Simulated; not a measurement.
Computed results, one entry a study.

PtSe2 (1T monolayer): spin-orbit coupling beyond the local functionals. The cell holds 3 atoms: 1 Pt and 2 Se. Its edges and angles: a = 3.750 Å, b = 3.750 Å, c = 30.062 Å, α = 90.0°, β = 90.0°, γ = 120.0°. Vacuum lies along c. The calculation used DFT, HSE06 with spin-orbit coupling, plane waves, PAW (and 1 further level or step), with cutoff 420 eV, 6×6×1 k-mesh, default PAW in one of its runs. The HSE06 is 1.97 eV and the HSE06+SOC is 1.79 eV. It took 2 runs, 2 min in all on 1 × NVIDIA H100 80GB HBM3 (shared by 6 runs) with 3 threads of AMD EPYC 7R13 (Zen 3), shared host (the runs of this entry). Spin-orbit coupling changes the gap by −0.18 eV and the least direct gap by −0.08 eV. Against experiment, by HSE06+SOC: the gap of 1.79 eV lies −0.11 eV from the measured 1.9 ± 0.05 eV (electronic, 8.5 K, on bilayer graphene on SiC(0001), 2023); the gap of 1.79 eV lies −0.21 eV from the measured 2 ± 0.1 eV (electronic, 77 K, on HOPG, 2021); the gap of 1.79 eV lies −0.16 eV from the measured 1.95 ± 0.05 eV (electronic, on bilayer graphene on SiC(0001), 2023). The computed sheet is free-standing; a substrate or cover screens it further and lowers both gap and binding, while the exciton line moves little. The program's warnings: device shed and xc potential rough in thin density. The structure was relaxed with PBE. The lattice is static and excitons are left out. The runs have no spin polarisation. For a closed low-spin shell that is the natural state; where a d or f shell is open it is a constraint, and the gap is then not the crystal's own.

[Runs of the session that timed out or met a known fault of the program may be left out.]

[Cells called generated may have been cut or substituted from an entry of the Crystallography Open Database or the Materials Project.]

[Hosts, paths, dates, database ids (printed as entryN), source tags and the programs' standing remarks are cut or masked in the printed files.]
